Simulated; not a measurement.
# A GaN/AlN heterostructure: alignment and tunnelling, part 2 of 5

Aim: the band alignment of GaN/AlN and what a thin layer of the second crystal passes. The lead is GaN zinc blende(111) and the layer set into it AlN zinc blende(111), on a common net of side 3.217 Å (+0.0 % and +3.4 % against typed lattice constants near PBE's). Layer spacings come from each crystal relaxed along the normal on that net, and the joins take bond lengths estimated from both crystals. The first steps treat the bulk crystals alone. LDA has lattice constants of its own, so the true strain differs. A measured valence offset exists (0.60 eV, GaN higher) and is compared at the end.

LDA DFT, plane waves, PAW files (the session's first sound run).

So far. Step 3 (The bulk crystal and its band edges, strain -0.0001 …): The searched edges give 1.60 eV, as on the mesh.

### 4. Relaxing along the normal, strain 0.034, crystal AlN zinc blende(111)

System of this step: AlN. The structure is trigonal, space group R3m (No. 160). Conventional cell: a = 3.217 Å, b = 3.217 Å, c = 7.440 Å, α = 90.00°, β = 90.00°, γ = 120.00°. Al has 4 N at 1.86 to 1.96 Å nearest. N has 4 Al at 1.86 to 1.96 Å nearest. Farther neighbours and most contacts between anions are not listed.

The crystal is held to the common net and relaxed along the normal.

input.yaml reads:

```yaml
crystal:
  lattice:
    - [3.217, 0.0, 0.0]
    - [-1.6085, 2.786003724, 0.0]
    - [0.0, 0.0, 7.4397340888]
  atoms:
    - { symbol: Al, position: [0.0, 0.0, 0.0] }
    - { symbol: "N", position: [0.0, 0.0, 0.25] }
    - { symbol: Al, position: [0.3333333333, 0.6666666667, 0.3333333333] }
    - { symbol: "N", position: [0.3333333333, 0.6666666667, 0.5833333333] }
    - { symbol: Al, position: [0.6666666667, 0.3333333333, 0.6666666667] }
    - { symbol: "N", position: [0.6666666667, 0.3333333333, 0.9166666667] }
kpoints:
  mp_grid: { grid: [8, 8, 4] }
scf:
  occupations: { method: fixed }
  max_iter: 120
hamiltonian:
  xc: lda
output: {}
relax:
  f_tol: 0.01
  max_steps: 40
  cell: { fix: [a, b, angles] }
```

Command:

```
dft run input.yaml --threads 4 --pin off --max-ram 16384MiB --backend cpu --events-out ev --progress --plain --runs-dir out
```

Numbers of over 12 decimals in the logs are rounded to 6 here.

The program printed:

```text
[...]
Crystal: 6 atoms, lattice volume = 66.679 Å³
Basis set: ecut = 420 eV, 1345 PW (Γ)
Bands: 18, of which v1, the nominal top of the filled ones, is band 12 counted from 1 (11 counted from 0)
Symmetry: 18 space group operations
[...]
k-points: 35 of 256 (time reversal used)
[...]
SCF iter   1: F=—  HF=-2669.020300 eV  |F-HF|=—  |Δ(HF+E_count)|=         —  Δρ=8.73e-3  dr2=5.99e-2  ethr=1.77e-3  ⟨swp⟩=4.7  Hψ=3010  notcnv=0  defer=130
[...]
SCF iter   6: F=-2669.002487 eV  HF=-2669.002487 eV  |F-HF|=2.77e-10  |Δ(HF+E_count)|=   2.35e-9  Δρ=1.33e-6  dr2=5.96e-10  ethr=1.08e-10  ⟨swp⟩=1.4  Hψ=1728  notcnv=0
SCF 1 converged in 6 iterations: F = -2669.002487 eV  dr2 = 5.96e-10
[...]
relax step   1: F+E_penalty+E_count = -2669.00248708 eV  Δ(F+E_penalty+E_count) = +0.000e0 eV  max|allowed force component| = 4.907e-1 eV/Å  Δτ_max = 0.0000 Å  P = -13.942 GPa  Ω = 66.679 Å³  fix = [a, b, alpha, beta, gamma]  reactions: a -21.290, b -21.290 GPa  (6 SCF iters, dr2 threshold 1.00e-7 eV, accepted)
Crystal: 6 atoms, lattice volume = 66.263 Å³
[...]
SCF iter   5: F=-2669.020792 eV  HF=-2669.020792 eV  |F-HF|=4.20e-8  |Δ(HF+E_count)|=   1.14e-6  Δρ=1.85e-5  dr2=1.61e-7  ethr=2.50e-9  ⟨swp⟩=2.9  Hψ=2022  notcnv=0
SCF 2 converged in 5 iterations: F = -2669.020792 eV  dr2 = 1.61e-7
relax step   2: F+E_penalty+E_count = -2669.02079214 eV  Δ(F+E_penalty+E_count) = -1.831e-2 eV  max|allowed force component| = 3.203e-1 eV/Å  Δτ_max = 0.0085 Å  P = -13.150 GPa  Ω = 66.263 Å³  energy of the carried Pulay correction = +1.614e-3 eV  fix = [a, b, alpha, beta, gamma]  reactions: a -20.805, b -20.805 GPa  (5 SCF iters, dr2 threshold 6.00e-7 eV, accepted)
Crystal: 6 atoms, lattice volume = 66.477 Å³
[...]
SCF iter   5: F=-2669.029273 eV  HF=-2669.029273 eV  |F-HF|=1.30e-9  |Δ(HF+E_count)|=   8.22e-7  Δρ=8.46e-6  dr2=2.02e-8  ethr=2.50e-9  ⟨swp⟩=4.0  Hψ=1921  notcnv=0
SCF 3 converged in 5 iterations: F = -2669.029273 eV  dr2 = 2.02e-8
relax step   3: F+E_penalty+E_count = -2669.02927336 eV  Δ(F+E_penalty+E_count) = -8.481e-3 eV  max|allowed force component| = 6.016e-2 eV/Å  Δτ_max = 0.0120 Å  P = -14.160 GPa  Ω = 66.477 Å³  energy of the carried Pulay correction = +7.803e-4 eV  fix = [a, b, alpha, beta, gamma]  reactions: a -20.470, b -20.470 GPa  (5 SCF iters, dr2 threshold 6.00e-7 eV, accepted)
[...]
relax step   4: F+E_penalty+E_count = -2669.03118536 eV  Δ(F+E_penalty+E_count) = -1.912e-3 eV  max|allowed force component| = 7.539e-4 eV/Å  Δτ_max = 0.0010 Å  P = -13.610 GPa  Ω = 66.279 Å³  energy of the carried Pulay correction = +1.549e-3 eV  fix = [a, b, alpha, beta, gamma]  reactions: a -20.407, b -20.407 GPa  (5 SCF iters, dr2 threshold 6.00e-7 eV, accepted)
[...]
relax step   5: F+E_penalty+E_count = -2669.02971282 eV  Δ(F+E_penalty+E_count) = +1.473e-3 eV  max|allowed force component| = 6.536e-4 eV/Å  Δτ_max = 0.0000 Å  P = -13.643 GPa  Ω = 66.279 Å³  fix = [a, b, alpha, beta, gamma]  reactions: a -20.431, b -20.431 GPa  stress off target by 6.65e-2 GPa on what of the cell is left free  SCF on the basis re-selected at this cell (its energy is not comparable with the rows above)  (5 SCF iters)
[...]
relax step   6: F+E_penalty+E_count = -2669.02976198 eV  Δ(F+E_penalty+E_count) = -4.916e-5 eV  max|allowed force component| = 5.826e-5 eV/Å  Δτ_max = 0.0001 Å  P = -13.615 GPa  Ω = 66.268 Å³  energy of the carried Pulay correction = +4.642e-5 eV  fix = [a, b, alpha, beta, gamma]  reactions: a -20.421, b -20.421 GPa  (4 SCF iters, dr2 threshold 1.10e-8 eV, accepted)
[...]
SCF iter   4: F=-2669.029680 eV  HF=-2669.029680 eV  |F-HF|=4.55e-13  |Δ(HF+E_count)|=  4.77e-11  Δρ=6.18e-8  dr2=8.11e-13  ethr=1.00e-12  ⟨swp⟩=3.0  Hψ=2175  notcnv=0
SCF 7 converged in 4 iterations: F = -2669.029680 eV  dr2 = 8.11e-13
relax step   7: F+E_penalty+E_count = -2669.02967989 eV  Δ(F+E_penalty+E_count) = +8.209e-5 eV  max|allowed force component| = 7.929e-5 eV/Å  Δτ_max = 0.0000 Å  P = -13.616 GPa  Ω = 66.268 Å³  fix = [a, b, alpha, beta, gamma]  reactions: a -20.422, b -20.422 GPa  stress off target by 5.45e-3 GPa on what of the cell is left free  SCF on the basis re-selected at this cell (its energy is not comparable with the rows above)  (4 SCF iters)
[...]
SCF converged after 4 iterations
Free energy (F): -2669.029680 eV
[...]
Internal energy: -2669.029680 eV  (E = F + TS)
E sigma→0 (E₀):  -2669.029680 eV
Fermi energy:    6.388884 eV
[...]
--- Forces (eV/Å), atoms counted from 1 ---
  atom   1  Al     0.00000000    -0.00000000    -0.00007936
  atom   2  N     -0.00000000     0.00000000     0.00007923
  atom   3  Al    -0.00000000    -0.00000000    -0.00007936
  atom   4  N     -0.00000000     0.00000000     0.00007923
  atom   5  Al     0.00000000    -0.00000000    -0.00007936
  atom   6  N      0.00000000     0.00000000     0.00007923
  max |Σ_I F_I| component: 3.91e-7 eV/Å
--- Stress (GPa, compression-positive) ---
      -20.421621       0.000000      -0.000000
        0.000000     -20.421621      -0.000000
       -0.000000      -0.000000      -0.005454
  P = ⅓ Tr σ = -13.6162 GPa (-136.162 kbar)
--- Relaxed structure (5 steps of the walk, 5 accepted, 2 SCFs on fresh bases) ---
[...]
cell:  # Å, volume = 66.2677 Å³
    - [3.217000, 0, 0]
    - [-1.608500, 2.786004, 0]
    - [0, 0, 7.393826]
  atoms:
    - { symbol: Al, position: [-7.799975138547435e-19, 0, -0.00263092] }
    - { symbol: N, position: [7.799975138547435e-19, 0, 0.252631] }
    - { symbol: Al, position: [0.333333, 0.666667, 0.330702] }
    - { symbol: N, position: [0.333333, 0.666667, 0.585964] }
    - { symbol: Al, position: [0.666667, 0.333333, 0.664036] }
    - { symbol: N, position: [0.666667, 0.333333, 0.919298] }
```

It took 6.1 s on 4 threads of Arm Neoverse V1, shared host; peak memory 0.38 GiB.

Relaxation path:

| step | energy less that of the first step (eV) | largest force component (eV/Å) | pressure (GPa) | volume (Å³) |
| --- | --- | --- | --- | --- |
| 1 | 0.0000 | 0.4907 | -13.94 | 66.68 |
| 2 | -0.0183 | 0.3203 | -13.15 | 66.26 |
| 3 | -0.0268 | 0.0602 | -14.16 | 66.48 |
| 4 | -0.0287 | 0.0008 | -13.61 | 66.28 |
| 5* | -0.0272 | 0.0007 | -13.64 | 66.28 |
| 6 | -0.0273 | 0.0001 | -13.62 | 66.27 |
| 7* | -0.0272 | 0.0001 | -13.62 | 66.27 |

Relaxation steps marked * repeat the geometry before them on a plane-wave basis chosen anew for their cell, so energy and pressure can jump there.

The run keeps the 18 symmetry operations that it works with, so distortions that break them were not tested.

| conventional cell, symmetrised | before | after | change |
| --- | --- | --- | --- |
| a (Å) | 3.217 | 3.217 | +0.0 % |
| b (Å) | 3.217 | 3.217 | +0.0 % |
| c (Å) | 7.440 | 7.394 | -0.6 % |
| volume (Å³/atom) | 11.11 | 11.04 | -0.6 % |

The atoms that moved most (Å, as changes of fractional coordinates times the final cell):

| atom | dx | dy | dz | length |
| --- | --- | --- | --- | --- |
| N6 | 0.000 | 0.000 | 0.019 | 0.019 |
| Al3 | 0.000 | 0.000 | -0.019 | 0.019 |
| Al1 | 0.000 | 0.000 | -0.019 | 0.019 |
| N2 | 0.000 | 0.000 | 0.019 | 0.019 |
| N4 | 0.000 | 0.000 | 0.019 | 0.019 |
| Al5 | 0.000 | 0.000 | -0.019 | 0.019 |

Final coordinates:

```xyz
6
Lattice="3.2170 0.0000 0.0000 -1.6085 2.7860 0.0000 0.0000 0.0000 7.3938" Properties=species:S:1:pos:R:3 pbc="T T T"
Al    0.0000    0.0000   -0.0195
N     0.0000    0.0000    1.8679
Al    0.0000    1.8573    2.4452
N     0.0000    1.8573    4.3325
Al    1.6085    0.9287    4.9098
N     1.6085    0.9287    6.7971
```

Numbers from this step:

| Property | Result |
| --- | --- |
| free energy | -2669.0297 eV |
| Fermi energy | 6.389 eV |
| pressure | -13.62 GPa |

The relaxation ends with a largest force component of 7.9e-5 eV/Å.

### 5. Band edges, strain 0.034, crystal AlN zinc blende(111)

The band edges of the next crystal.

input.yaml reads:

```yaml
crystal:
  lattice:
    - [3.217, 0.0, 0.0]
    - [-1.6085, 2.786003724, 0.0]
    - [0.0, 0.0, 7.3938261908]
  atoms:
    - { symbol: Al, position: [0.0, 0.0, -0.0026309177] }
    - { symbol: "N", position: [0.0, 0.0, 0.2526309177] }
    - { symbol: Al, position: [0.3333333333, 0.6666666667, 0.3307024156] }
    - { symbol: "N", position: [0.3333333333, 0.6666666667, 0.5859642511] }
    - { symbol: Al, position: [0.6666666667, 0.3333333333, 0.6640357489] }
    - { symbol: "N", position: [0.6666666667, 0.3333333333, 0.9192975844] }
kpoints:
  mp_grid: { grid: [12, 12, 4] }
  band_path: { path: [VBM, CBM], npoints: 24 }
scf:
  occupations: { method: fixed }
  max_iter: 120
hamiltonian:
  xc: lda
output:
  eigenvalues: true
checkpoint:
  write: AlN.run
  compress: false
  write_wavefunctions: false
```

The program printed:

```text
[...]
Crystal: 6 atoms, lattice volume = 66.268 Å³
Basis set: ecut = 420 eV, 1345 PW (Γ)
Bands: 18, of which v1, the nominal top of the filled ones, is band 12 counted from 1 (11 counted from 0)
Symmetry: 18 space group operations
[...]
k-points: 69 of 576 (time reversal used)
[...]
SCF iter   1: F=—  HF=-2669.047710 eV  |F-HF|=—  |Δ(HF+E_count)|=         —  Δρ=8.75e-3  dr2=5.97e-2  ethr=1.77e-3  ⟨swp⟩=4.7  Hψ=5938  notcnv=0  defer=256
[...]
SCF iter   6: F=-2669.029945 eV  HF=-2669.029945 eV  |F-HF|=2.56e-10  |Δ(HF+E_count)|=   2.37e-9  Δρ=1.24e-6  dr2=5.15e-10  ethr=1.07e-10  ⟨swp⟩=6.3  Hψ=5818  notcnv=0
SCF 1 converged in 6 iterations: F = -2669.029945 eV  dr2 = 5.15e-10
[...]
SCF converged after 6 iterations
Free energy (F): -2669.029945 eV
[...]
Internal energy: -2669.029945 eV  (E = F + TS)
E sigma→0 (E₀):  -2669.029945 eV
Fermi energy:    6.388828 eV
[...]
--- Band table (eV; the first three rows and the last of 69) ---
  k-point 0: bands = [... 8 lower, 5.4752, 5.9524, 5.9524, 6.3888, 9.7097, 12.1336, 12.1336, 16.1202, ... 2 higher]
  k-point 1: bands = [... 8 lower, 5.6213, 5.8030, 5.9043, 5.9043, 10.1808, 11.7276, 12.3098, 15.6275, ... 2 higher]
  k-point 2: bands = [... 8 lower, 5.7797, 5.7797, 5.7797, 5.7797, 11.0295, 11.0295, 12.3563, 15.4514, ... 2 higher]
  k-point 68: bands = [... 8 lower, 3.3495, 4.6115, 4.6115, 4.6115, 12.4008, 12.4008, 12.4008, 15.9149, ... 2 higher]
```

It took 5.6 s on 4 threads; peak memory 0.37 GiB; 21 s of CPU time.

Numbers from this step:

```
free energy         : -2669.0299 eV
gap on the k-mesh   : 2.853 eV
gap on path         : 2.853 eV, by band count; negative where bands overlap
edge places on path : 0, 1.128 1/A along the path
```

The electronic bands at the labelled points (eV, zero at the Fermi level (highest filled level under fixed occupations); v1 is the highest filled band, c1 the lowest empty one):

| point | v4 | v3 | v2 | v1 | c1 | c2 | c3 | c4 |
| --- | --- | --- | --- | --- | --- | --- | --- | --- |
| VBM | -0.91 | -0.44 | -0.44 | 0.00 | 3.32 | 5.74 | 5.74 | 9.73 |
| halfway | -1.79 | -0.96 | -0.85 | -0.44 | 4.83 | 5.57 | 7.01 | 8.02 |
| CBM | -1.70 | -1.70 | -1.23 | -1.23 | 2.85 | 6.45 | 6.45 | 7.83 |

The searched edges give 2.85 eV, as on the mesh.

### 6. Transmission through the layer, stack GaN 14 / AlN 4, barrier thickness 4.95 Å

This step: LDA DFT, plane waves, PAW files; ballistic transmission by layer matching, the first crystal as both leads.

System of this step: GaN (14) / AlN (4). The cell holds 18 atoms: 9 N, 7 Ga and 2 Al. Its edges and angles: a = 3.217 Å, b = 3.217 Å, c = 22.769 Å, α = 90.0°, β = 90.0°, γ = 120.0°. Regions: 0: GaN, 14 atoms (7 N and 7 Ga); 1: AlN, 4 atoms (2 N and 2 Al). The structure's axis is c.

The layer is set into the first crystal, whose middle serves as both leads. T(E) is solved over a window about the lead's gap, at the wavevectors (0, 0).

input.yaml reads:

```yaml
crystal:
  lattice:
    - [3.217, 0.0, 0.0]
    - [-1.6085, 2.786003724, 0.0]
    - [0.0, 0.0, 22.7686152822]
  atoms:
    - { symbol: "N", position: [0.0, 0.0, 0.0] }
    - { symbol: Ga, position: [0.3333333333, 0.6666666667, 0.0270112099] }
    - { symbol: "N", position: [0.3333333333, 0.6666666667, 0.1119297494] }
    - { symbol: Ga, position: [0.6666666667, 0.3333333333, 0.1389409593] }
    - { symbol: "N", position: [0.6666666667, 0.3333333333, 0.2238594988] }
    - { symbol: Ga, position: [0.0, 0.0, 0.2508707087] }
    - { symbol: "N", position: [0.0, 0.0, 0.3357892482] }
    - { symbol: Ga, position: [0.3333333333, 0.6666666667, 0.3628004581] }
    - { symbol: "N", position: [0.3333333333, 0.6666666667, 0.4477189977] }
    - { symbol: Ga, position: [0.6666666667, 0.3333333333, 0.4747302075] }
    - { symbol: "N", position: [0.6666666667, 0.3333333333, 0.5596487471] }
    - { symbol: Ga, position: [0.0, 0.0, 0.5866599569] }
    - { symbol: "N", position: [0.0, 0.0, 0.6715784965] }
    - { symbol: Ga, position: [0.3333333333, 0.6666666667, 0.6985897064] }
    - { symbol: "N", position: [0.3333333333, 0.6666666667, 0.7827151386] }
    - { symbol: Al, position: [0.6666666667, 0.3333333333, 0.8080678918] }
    - { symbol: "N", position: [0.6666666667, 0.3333333333, 0.8909610156] }
    - { symbol: Al, position: [0.0, 0.0, 0.9163137689] }
kpoints:
  mp_grid: { grid: [12, 12, 1] }
scf:
  occupations: { method: fixed }
  max_iter: 120
hamiltonian:
  xc: lda
output:
  eigenvalues: true
  transmission:
    leads: [[6, 8]]
    kpoints: [[0.0, 0.0]]
    e_range: [-1.5, 3.6]
    de: 0.06
  write_potential: true
  write_density: true
  volumetric_format: npy
```

The program printed:

```text
[...]
Crystal: 18 atoms, lattice volume = 204.065 Å³
Basis set: ecut = 420 eV, 4085 PW (Γ)
Bands: 89, of which v1, the nominal top of the filled ones, is band 71 counted from 1 (70 counted from 0)
Symmetry: 6 space group operations
[...]
k-points: 19 of 144 (time reversal used)
[...]
SCF iter   1: F=—  HF=-30353.833288 eV  |F-HF|=—  |Δ(HF+E_count)|=         —  Δρ=1.24e-2  dr2=3.24e-1  ethr=1.77e-3  ⟨swp⟩=4.7  Hψ=5402  notcnv=0  defer=285
[...]
SCF iter   8: F=-30353.737316 eV  HF=-30353.737316 eV  |F-HF|=1.22e-8  |Δ(HF+E_count)|=   1.36e-7  Δρ=3.05e-6  dr2=2.47e-8  ethr=7.04e-11  ⟨swp⟩=14.1  Hψ=7973  notcnv=0
SCF 1 converged in 8 iterations: F = -30353.737316 eV  dr2 = 2.47e-8
[...]
transmission: 4 of 31 steps passed
transmission: 12 of 31 steps passed
[...]
transmission: 31 of 31 steps passed
SCF converged after 8 iterations
Free energy (F): -30353.737316 eV
[...]
Internal energy: -30353.737316 eV  (E = F + TS)
E sigma→0 (E₀):  -30353.737316 eV
Fermi energy:    8.812656 eV
[...]
--- Band table (eV; the first three rows and the last of 19) ---
  k-point 0: bands = [... 67 lower, 8.5823, 8.7201, 8.7201, 8.8127, 10.6908, 11.5076, 11.7288, 12.5766, ... 14 higher]
  k-point 1: bands = [... 67 lower, 8.4117, 8.5209, 8.6599, 8.7546, 11.2628, 11.8699, 12.0897, 12.8958, ... 14 higher]
  k-point 2: bands = [... 67 lower, 8.2001, 8.3205, 8.4891, 8.5573, 12.1914, 12.5442, 12.8095, 13.4056, ... 14 higher]
  k-point 18: bands = [... 67 lower, 6.6640, 7.0728, 7.0761, 7.0958, 14.0089, 14.2704, 14.4399, 14.8051, ... 14 higher]
--- Transmission ---
  basis      : 85 plane waves across, 31 finite elements along
  points     : 1, as listed
  energies   : 86 from -1.500000 to 3.600000 eV about the Fermi level, 0.060000 eV apart; the leads are filled to 0.939075 eV, and channels, transmission and decay are at 0.960000 eV
  crystal 0  : N1Ga1, at the sites [6, 8], period 2.5485 Å, over 17.84 Å; its Hamiltonian steps by up to 21.0 meV
    offset         : up to 0.0000 Å between an atom of the period and one for which it stands
    channels       : 0.000000e0 a spin
    conductance    : none, the energies end too early or step too widely for 300 K: set another output.transmission.e_range or a lower de, or, where they end at an eighth of basis.ecutwfc, a higher one
    slowest decay  : 0.1268 /Å at (0.0000, 0.0000)
  junction   : crystal 0 to crystal 0, 8.92 to 29.14 Å
    transmission   : 0.000000e0 a spin
[...]
```

Wall time 15 s (4 threads); peak memory 0.79 GiB; 58 s of CPU time.

This step gave:

- free energy: -30353.7373 eV
- Fermi energy: 8.813 eV
- gap on the k-mesh: 1.878 eV
- potential step in the lower lead: 21 meV
- slowest decay in the lead, at its filling level: 0.1268 Å⁻¹

One spin. Table of transmission, mean over the listed wavevectors by energy, zero at the highest filled level on the SCF mesh:

| energy (eV) | transmission, mean over the listed wavevectors |
| --- | --- |
| -1.50 | 0.731 |
| -1.38 | 0.715 |
| -1.20 | 0.693 |
| -1.08 | 0.701 |
| -0.96 | 0.716 |
| -0.84 | 0.703 |
| -0.66 | 0.661 |
| -0.54 | 0.633 |
| -0.42 | 0.603 |
| -0.24 | 0.546 |
| -0.12 | 0.487 |
| 0.00 | 0.377 |
| 0.18 | 0 |
| 0.30 | 0 |
| 0.42 | 0 |
| 0.54 | 0 |
| 0.72 | 0 |
| 0.84 | 0 |
| 0.96 | 0 |
| 1.14 | 0 |
| 1.26 | 0 |
| 1.38 | 0 |
| 1.56 | 0 |
| 1.68 | 0 |
| 1.80 | 0.177 |
| 1.92 | 0.339 |
| 2.10 | 0.466 |
| 2.22 | 0.523 |
| 2.34 | 0.571 |
| 2.52 | 0.630 |
| 2.64 | 0.665 |
| 2.76 | 0.695 |
| 2.94 | 0.732 |
| 3.06 | 0.752 |
| 3.18 | 0.766 |
| 3.30 | 0.776 |
| 3.48 | 0.780 |
| 3.60 | 0.774 |

Lower lead, k parallel (0, 0); values up to 1.5 1/Å, a degenerate pair printed once or twice; energies at which all values exceed this have no row. The Im kz of the slowest decaying states by energy, zero at the highest filled level on the SCF mesh:

| energy (eV) | decay 1 (Å⁻¹) | decay 2 (Å⁻¹) | decay 3 (Å⁻¹) | decay 4 (Å⁻¹) |
| --- | --- | --- | --- | --- |
| -1.380 | 0.420 | - | - | - |
| -1.200 | 0.248 | - | - | - |
| -1.020 | - | - | - | - |
| -0.780 | - | - | - | - |
| -0.600 | - | - | - | - |
| -0.420 | 1.50 | - | - | - |
| -0.180 | 1.47 | 1.49 | - | - |
| 0.000 | 0.160 | 1.45 | 1.48 | - |
| 0.180 | 0.0432 | 0.321 | 1.43 | 1.47 |
| 0.420 | 0.0954 | 0.437 | 1.41 | 1.45 |
| 0.600 | 0.114 | 0.497 | 1.38 | 1.44 |
| 0.780 | 0.124 | 0.544 | 1.36 | 1.43 |
| 1.020 | 0.126 | 0.594 | 1.33 | 1.41 |
| 1.200 | 0.121 | 0.625 | 1.30 | 1.40 |
| 1.380 | 0.107 | 0.651 | 1.28 | 1.39 |
| 1.620 | 0.0668 | 0.679 | 1.24 | 1.37 |
| 1.800 | 0.697 | 1.21 | 1.36 | - |
| 1.980 | 0.713 | 1.18 | 1.35 | - |
| 2.220 | 0.730 | 1.13 | 1.33 | - |
| 2.400 | 0.740 | 1.09 | 1.32 | - |
| 2.580 | 0.749 | 1.05 | 1.30 | - |
| 2.820 | 0.759 | 0.998 | 1.29 | - |
| 3.000 | 0.765 | 0.953 | 1.27 | - |
| 3.180 | 0.770 | 0.904 | 1.26 | - |
| 3.420 | 0.774 | 0.833 | 1.24 | - |
| 3.600 | 0.773 | 0.776 | 1.23 | - |

Lower lead, k parallel (0, 0). Re kz of states that move upwards against energy, zero at the highest filled level on the SCF mesh:

| energy (eV) | channel 1 (Å⁻¹) | channel 2 (Å⁻¹) | channel 3 (Å⁻¹) |
| --- | --- | --- | --- |
| -1.380 | -0.311 | - | - |
| -1.200 | -0.285 | - | - |
| -1.020 | -0.984 | -0.984 | -0.258 |
| -0.780 | -0.737 | -0.737 | -0.222 |
| -0.600 | -0.597 | -0.597 | -0.192 |
| -0.420 | -0.462 | -0.462 | -0.162 |
| -0.180 | -0.255 | -0.255 | -0.115 |
| 0.000 | -0.0713 | - | - |
| 0.180 | - | - | - |
| 0.420 | - | - | - |
| 0.600 | - | - | - |
| 0.780 | - | - | - |
| 1.020 | - | - | - |
| 1.200 | - | - | - |
| 1.380 | - | - | - |
| 1.620 | - | - | - |
| 1.800 | 0.0564 | - | - |
| 1.980 | 0.114 | - | - |
| 2.220 | 0.173 | - | - |
| 2.400 | 0.213 | - | - |
| 2.580 | 0.254 | - | - |
| 2.820 | 0.308 | - | - |
| 3.000 | 0.350 | - | - |
| 3.180 | 0.394 | - | - |
| 3.420 | 0.458 | - | - |
| 3.600 | 0.511 | - | - |

At the listed wavevectors the lead's channels close after +0.12 eV and open again at +1.74 eV (grid energies). Its valence band reaches above the zero since the cell's top filled level lies under the lead's edge, as confinement in a finite cell can make it. At +1.94 eV, 0.2 eV over the upper of these grid energies, the mean transmission is 0.36, and at -0.08 eV it is 0.46. In the worse lead the potential repeats within 21 meV, which the program lets pass.

[end of part 2 of 5]

[Logs are printed without paths, hosts, clocks, repeated set-up lines and the standing remarks that a program may print on its own settings, such as how far it seeks lower states.]

[Hosts, paths, dates, database ids (printed as entryN), source tags and the programs' standing remarks are cut or masked in the printed files.]
